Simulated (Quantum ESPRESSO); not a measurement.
## Band extrema and thermoelectric coefficients of GaAs (2H polytype, cell built by hand)

How do electrons and holes move in GaAs (2H polytype, cell built by hand)? Find the band edges, their curvature and the transport coefficients against doping.

Program: Quantum ESPRESSO 7.5. Level of theory: DFT PBEsol, scalar-relativistic, plane waves, GBRV ultrasoft pseudopotentials. Results are calculated unless marked as measured.

Most raw output is cut from this account.

### Step 1. The starting structure

It takes space group P6_3mc (No. 186, hexagonal). Conventional cell: a = 3.998 Å, b = 3.998 Å, c = 6.529 Å, α = 90.00°, β = 90.00°, γ = 120.00°. Nearest to Ga lie 4 As at 2.45 Å. Nearest to As lie 4 Ga at 2.45 Å. Farther neighbours are not listed.

### Step 2. A first look on a coarse mesh

A cheap first run: it tells metal from semiconductor and sets the mesh and the occupations of what follows.

probe.in

```
 &control
    calculation='scf',
    prefix='x',
    outdir='./tmp',
    pseudo_dir='./pseudo',
    tprnfor=.true.,
    tstress=.true.,
    verbosity='high',
 /
 &system
    ibrav=0,
    nat=4,
    ntyp=2,
    ecutwfc=45.0,
    ecutrho=270.0,
    occupations='smearing',
    smearing='gaussian',
    degauss=0.01,
 /
 &electrons
    conv_thr=1.0d-07,
    mixing_beta=0.7,
    electron_maxstep=100,
 /
ATOMIC_SPECIES
 Ga     69.7230  Ga.upf
 As     74.9216  As.upf
CELL_PARAMETERS angstrom
     3.998000000    0.000000000    0.000000000
    -1.999000000    3.462370000    0.000000000
     0.000000000    0.000000000    6.528707000
ATOMIC_POSITIONS crystal
 Ga     0.333333000   0.666667000   0.000000000
 Ga     0.666667000   0.333333000   0.500000000
 As     0.333333000   0.666667000   0.375000000
 As     0.666667000   0.333333000   0.875000000
K_POINTS automatic
 6 6 4 0 0 0
```

The run is started by

```console
> OMP_NUM_THREADS=1 mpirun -n 4 pw.x -nk 4 -in probe.in > probe.out
```

The job ended after 17 s (4 MPI ranks of Intel Xeon at 2.70GHz, shared host; peak memory 0.12 GiB).

This step gave:

| Property | Result |
| --- | --- |
| free energy | -12381.6920 eV |
| energy per atom | -3095.4230 eV |
| volume per atom | 22.59 Å³ |
| pressure | 0.04233 GPa |
| gap on the ground-state mesh | 0.4828 eV |

The cell starts near rest (0.0 GPa), and the mesh shows a gap of 0.48 eV.

### Step 3. Relaxation

Gaps and masses hang on the geometry, which is therefore relaxed at this level first.

relax.in

```
 &control
    calculation='vc-relax',
    prefix='x',
    outdir='./tmp',
    pseudo_dir='./pseudo',
    tprnfor=.true.,
    tstress=.true.,
    forc_conv_thr=2.0d-05,
    etot_conv_thr=1.0d-07,
    nstep=40,
 /
 &system
    ibrav=0,
    nat=4,
    ntyp=2,
    ecutwfc=45.0,
    ecutrho=270.0,
    occupations='fixed',
    nbnd=26,
 /
 &electrons
    conv_thr=1.0d-11,
    mixing_beta=0.7,
    electron_maxstep=100,
 /
 &ions
 /
 &cell
    press_conv_thr=0.1,
 /
ATOMIC_SPECIES
 Ga     69.7230  Ga.upf
 As     74.9216  As.upf
CELL_PARAMETERS angstrom
     3.998000000    0.000000000    0.000000000
    -1.999000000    3.462370000    0.000000000
     0.000000000    0.000000000    6.528707000
ATOMIC_POSITIONS crystal
 Ga     0.333333000   0.666667000   0.000000000
 Ga     0.666667000   0.333333000   0.500000000
 As     0.333333000   0.666667000   0.375000000
 As     0.666667000   0.333333000   0.875000000
K_POINTS automatic
 9 9 6 0 0 0
```

The run is started by

```console
> OMP_NUM_THREADS=1 mpirun -n 4 pw.x -nk 4 -in relax.in > relax.out
```

Elapsed: 3.2 min, on 4 MPI ranks; peak memory 0.13 GiB; 13 min of CPU time.

The steps of the relaxation:

```csv
step,energy less that of the first step (eV),largest force (eV/Å),volume (Å³)
1,0.0000,0.0163,90.37
2,-0.0009,0.0082,90.40
3,-0.0016,0.0302,90.43
4,-0.0019,0.0337,90.44
5,-0.0020,0.0222,90.44
6,-0.0021,0.0039,90.43
7,-0.0021,0.0001,90.42
8,-0.0021,0.0001,90.42
9,-0.0023,0.0002,90.42
```

```csv
"conventional cell, symmetrised",before,after,change
a (Å),3.998,3.986,-0.3 %
b (Å),3.998,3.986,-0.3 %
c (Å),6.529,6.571,+0.6 %
volume (Å³/atom),22.59,22.60,+0.0 %
```

Numbers from this step:

| Quantity | Value |
| --- | --- |
| free energy | -12381.7180 eV |
| energy per atom | -3095.4295 eV |
| volume per atom | 22.60 Å³ |
| pressure | -0.002000 GPa |
| gap on the ground-state mesh | 0.4495 eV |

The relaxation ends with a largest force of 1.9e-4 eV/Å.

### Step 4. Ground state

The self-consistent density of the unstrained cell, on which its band runs build.

scf.in

```
 &control
    calculation='scf',
    prefix='x',
    outdir='./tmp',
    pseudo_dir='./pseudo',
    tprnfor=.true.,
    tstress=.true.,
 /
 &system
    ibrav=0,
    nat=4,
    ntyp=2,
    ecutwfc=45.0,
    ecutrho=270.0,
    occupations='fixed',
    nbnd=26,
 /
 &electrons
    conv_thr=1.0d-12,
    mixing_beta=0.7,
    electron_maxstep=100,
 /
ATOMIC_SPECIES
 Ga     69.7230  Ga.upf
 As     74.9216  As.upf
CELL_PARAMETERS angstrom
     3.986216431    0.000000000    0.000000000
    -1.993108216    3.452164694    0.000000000
     0.000000000    0.000000000    6.570643311
ATOMIC_POSITIONS crystal
 Ga     0.333333333   0.666666667   0.000518689
 Ga     0.666666667   0.333333333   0.500518689
 As     0.333333333   0.666666667   0.374481311
 As     0.666666667   0.333333333   0.874481311
K_POINTS automatic
 9 9 6 0 0 0
```

The run is started by

```console
> OMP_NUM_THREADS=1 mpirun -n 4 pw.x -nk 4 -in scf.in > scf.out
```

It took 33 s on 4 MPI ranks; peak memory 0.13 GiB; 2.2 min of CPU time.

This step gave:

```yaml
pressure: -1.00e-3 GPa
gap_on_the_ground_state_mesh: 0.4496 eV
```

At this level the gap is 0.45 eV on the k-mesh of the self-consistent run, which can miss the band edges.

### Step 5. Bands over the whole zone

A mesh of 18×18×8 points at fixed density shows where the extrema lie and feeds the interpolation.

nscf.in, as its differences from scf.in of step 4:

```diff
@@ -1,3 +1,4 @@
  &control
-    calculation='scf',
+  verbosity = 'high'
+    calculation='nscf',
     prefix='x',
@@ -5,6 +6,5 @@
     pseudo_dir='./pseudo',
-    tprnfor=.true.,
-    tstress=.true.,
  /
  &system
+  nbnd = 34
     ibrav=0,
@@ -15,5 +15,6 @@
     occupations='fixed',
-    nbnd=26,
  /
  &electrons
+  diago_full_acc = .true.
+  diago_thr_init = 1.0d-9
     conv_thr=1.0d-12,
@@ -35,2 +36,2 @@
 K_POINTS automatic
- 9 9 6 0 0 0
+ 18 18 8 0 0 0
```

The run is started by

```console
> OMP_NUM_THREADS=1 mpirun -n 4 pw.x -nk 4 -in nscf.in > nscf.out
```

Elapsed: 66 s, on 4 MPI ranks; peak memory 0.1 GiB.

Numbers from this step:

* gap on the band mesh: 0.4496 eV

### Step 6. Bands along a path

The levels are followed along a path through the zone.

A path through the symmetry points, for the eye.

bands.in, as its differences from nscf.in of step 5:

```diff
@@ -2,3 +2,3 @@
   verbosity = 'high'
-    calculation='nscf',
+    calculation='bands',
     prefix='x',
@@ -35,3 +35,12 @@
  As     0.666666667   0.333333333   0.874481311
-K_POINTS automatic
- 18 18 8 0 0 0
+K_POINTS crystal
+ 75
+   0.000000000  0.000000000  0.000000000 1
+   0.062500000  0.000000000  0.000000000 1
+   0.125000000  0.000000000  0.000000000 1
+   0.187500000  0.000000000  0.000000000 1
+   0.250000000  0.000000000  0.000000000 1
+   0.312500000  0.000000000  0.000000000 1
+   0.375000000  0.000000000  0.000000000 1
+   0.437500000  0.000000000  0.000000000 1
+      [... 67 more points cut here ...]
```

The run is started by

```console
> OMP_NUM_THREADS=1 mpirun -n 4 pw.x -nk 4 -in bands.in > bands.out
```

The job ended after 29 s (4 MPI ranks; peak memory 0.1 GiB).

Electronic bands along the path, in eV, zero at the Fermi or highest occupied level of the dense run; v1 is the highest filled band, c1 the lowest empty one:

```csv
point,v4,v3,v2,v1,c1,c2,c3,c4
Γ,-1.27,-0.19,0.00,0.00,0.45,0.64,3.44,3.44
halfway,-3.54,-2.16,-1.08,-0.69,1.65,2.31,4.04,4.39
M,-4.18,-2.76,-2.48,-1.24,1.22,2.25,3.70,4.50
halfway,-4.21,-3.44,-2.60,-2.21,2.67,2.89,3.61,5.27
K,-4.62,-3.12,-3.12,-2.88,2.09,4.72,4.72,6.29
halfway,-4.01,-2.87,-1.32,-1.23,2.81,2.92,3.56,3.98
Γ,-1.27,-0.19,0.00,0.00,0.45,0.64,3.44,3.44
halfway,-1.12,-1.12,-0.24,-0.24,0.84,1.73,3.68,3.68
A,-0.72,-0.72,-0.72,-0.72,1.38,1.38,4.26,4.26
halfway,-2.48,-2.48,-1.54,-1.54,2.02,2.02,4.07,4.07
L,-2.24,-2.24,-2.13,-2.13,1.20,1.20,2.83,2.83
halfway,-3.27,-3.27,-1.90,-1.90,1.83,1.83,3.88,3.88
H,-3.92,-3.92,-1.77,-1.77,1.99,1.99,4.63,4.63
halfway,-2.41,-2.41,-2.21,-2.21,2.80,2.80,3.93,3.93
A,-0.72,-0.72,-0.72,-0.72,1.38,1.38,4.26,4.26
jump to L,-2.24,-2.24,-2.13,-2.13,1.20,1.20,2.83,2.83
halfway,-3.53,-2.59,-2.00,-1.54,1.26,1.37,3.59,4.09
M,-4.18,-2.76,-2.48,-1.24,1.22,2.25,3.70,4.50
jump to H,-3.92,-3.92,-1.77,-1.77,1.99,1.99,4.63,4.63
halfway,-4.44,-3.25,-2.51,-2.51,2.84,3.21,3.21,6.10
K,-4.62,-3.12,-3.12,-2.88,2.09,4.72,4.72,6.29
```

On this path the gap is direct, 0.45 eV, with the valence top at Γ and the conduction bottom at Γ.

### Step 7. Locating the extrema

An extremum need not lie on a mesh point. Small steps around each candidate give slope and curvature, and a Newton step moves towards the true extremum.

Changes to bands.in since step 6:

```diff
@@ -36,11 +36,21 @@
 K_POINTS crystal
- 75
-   0.000000000  0.000000000  0.000000000 1
-   0.062500000  0.000000000  0.000000000 1
-   0.125000000  0.000000000  0.000000000 1
-   0.187500000  0.000000000  0.000000000 1
-   0.250000000  0.000000000  0.000000000 1
-   0.312500000  0.000000000  0.000000000 1
-   0.375000000  0.000000000  0.000000000 1
-   0.437500000  0.000000000  0.000000000 1
-      [... 67 more points cut here ...]
+ 19
+   0.000000000 -0.500000000  0.375000000 1
+   0.032075015 -0.516037508  0.375000000 1
+   0.000000000 -0.472222222  0.375000000 1
+   0.000000000 -0.500000000  0.427870557 1
+   0.022680461 -0.491698375  0.375000000 1
+   0.022680461 -0.530982085  0.375000000 1
+   0.022680461 -0.511340230  0.412385129 1
+   0.022680461 -0.511340230  0.337614871 1
+   0.000000000 -0.480358145  0.412385129 1
+   0.000000000 -0.480358145  0.337614871 1
+  -0.032075015 -0.483962493  0.375000000 1
+   0.000000000 -0.527777778  0.375000000 1
+   0.000000000 -0.500000000  0.322129443 1
+  -0.022680461 -0.508301625  0.375000000 1
+  -0.022680461 -0.469017915  0.375000000 1
+  -0.022680461 -0.488659770  0.337614871 1
+  -0.022680461 -0.488659770  0.412385129 1
+   0.000000000 -0.519641855  0.337614871 1
+   0.000000000 -0.519641855  0.412385129 1
```

Elapsed: 12 s, on 4 MPI ranks; peak memory 0.1 GiB; 48 s of CPU time.

### Step 8. Curvature at the band edges

Central differences along 13 directions give the curvature at each extremum. Two step lengths are used, which the caption names.

bands.in

```
 &control
  verbosity = 'high'
    calculation='bands',
    prefix='x',
    outdir='./tmp',
    pseudo_dir='./pseudo',
 /
 &system
  nbnd = 34
    ibrav=0,
    nat=4,
    ntyp=2,
    ecutwfc=45.0,
    ecutrho=270.0,
    occupations='fixed',
 /
 &electrons
  diago_full_acc = .true.
  diago_thr_init = 1.0d-9
    conv_thr=1.0d-12,
    mixing_beta=0.7,
    electron_maxstep=100,
 /
ATOMIC_SPECIES
 Ga     69.7230  Ga.upf
 As     74.9216  As.upf
CELL_PARAMETERS angstrom
     3.986216431    0.000000000    0.000000000
    -1.993108216    3.452164694    0.000000000
     0.000000000    0.000000000    6.570643311
ATOMIC_POSITIONS crystal
 Ga     0.333333333   0.666666667   0.000518689
 Ga     0.666666667   0.333333333   0.500518689
 As     0.333333333   0.666666667   0.374481311
 As     0.666666667   0.333333333   0.874481311
K_POINTS crystal
 212
   0.000000000  0.000000000  0.000000000 1
   0.005075408 -0.002537704  0.000000000 1
   0.000000000  0.004395433  0.000000000 1
   0.000000000  0.000000000  0.008366003 1
   0.003588856  0.001313612  0.000000000 1
   0.003588856 -0.004902468  0.000000000 1
   0.003588856 -0.001794428  0.005915657 1
   0.003588856 -0.001794428 -0.005915657 1
      [... 204 more points cut here ...]
```

Wall time 85 s (4 MPI ranks); peak memory 0.1 GiB.

Numbers from this step:

| Item | Value |
| --- | --- |
| gap | 0.4496 eV |
| least direct gap at the extrema | 0.4496 eV |

Principal masses from central differences at 0.008 and 0.03 1/Å; none where several bands meet, where no mass tensor could be fitted or where the gap at the point is too small for a parabola; 0.04 and 0.08 1/Å away from Γ, extrapolated to zero step, since the plane-wave count jumps with k. Band extrema:

```csv
band,point,k1,k2,k3,valleys in the zone,degeneracy,E - E_VBM (eV),direct gap there (eV),m1 (m_e),m2 (m_e),m3 (m_e),DOS mass of one valley (m_e),conductivity mass (m_e),non-parabolicity (1/eV)
conduction,Γ,0,0,0,1,1,0.4496,0.4496,0.0298,0.0298,0.0306,0.0301,0.0301,1.9
conduction,"(0,-0.5,0.38)",0,0.5,0.3756,6,1,0.9621,2.793,0.173,0.19,4.18,0.516,0.266,-
conduction,M,0,0.5,0,3,1,1.219,2.455,0.12,1.28,1.45,0.607,0.306,0.45
valence,Γ,0,0,0,1,2,0,0.4496,-,-,-,-,-,-
```

Cartesian directions of the cell. Directional masses, by row:

```csv
band,point,branch from the edge,offset from the edge (eV),m along 100 (m_e),m along 010 (m_e),m along 001 (m_e),m along 110 (m_e),m along 101 (m_e),m along 011 (m_e),m along 111 (m_e)
conduction,Γ,1,0,0.0298,0.0298,0.0307,0.0298,0.0302,0.0302,0.0301
conduction,"(0,-0.5,0.38)",1,0,0.19,4.22,0.173,0.364,0.181,0.332,0.266
conduction,M,1,0,0.12,1.45,1.29,0.222,0.22,1.36,0.306
valence,Γ,1,0,0.84,0.853,0.807,0.847,0.825,0.828,0.833
valence,Γ,2,0,0.029,0.029,0.807,0.029,0.0569,0.0569,0.0432
```

The refined gap is 0.450 eV, within a few meV of the value on the ground-state mesh.

[end of part 1 of 2]

[Launcher and loader lines and one remark on files are left out of these logs.]

[Logs are printed without paths, hosts, clocks, repeated set-up lines and the standing remarks that a program may print on its own settings, such as how far it seeks lower states.]

[Hosts, paths, dates, database ids (printed as entryN), source tags and the programs' standing remarks are cut or masked in the printed files.]
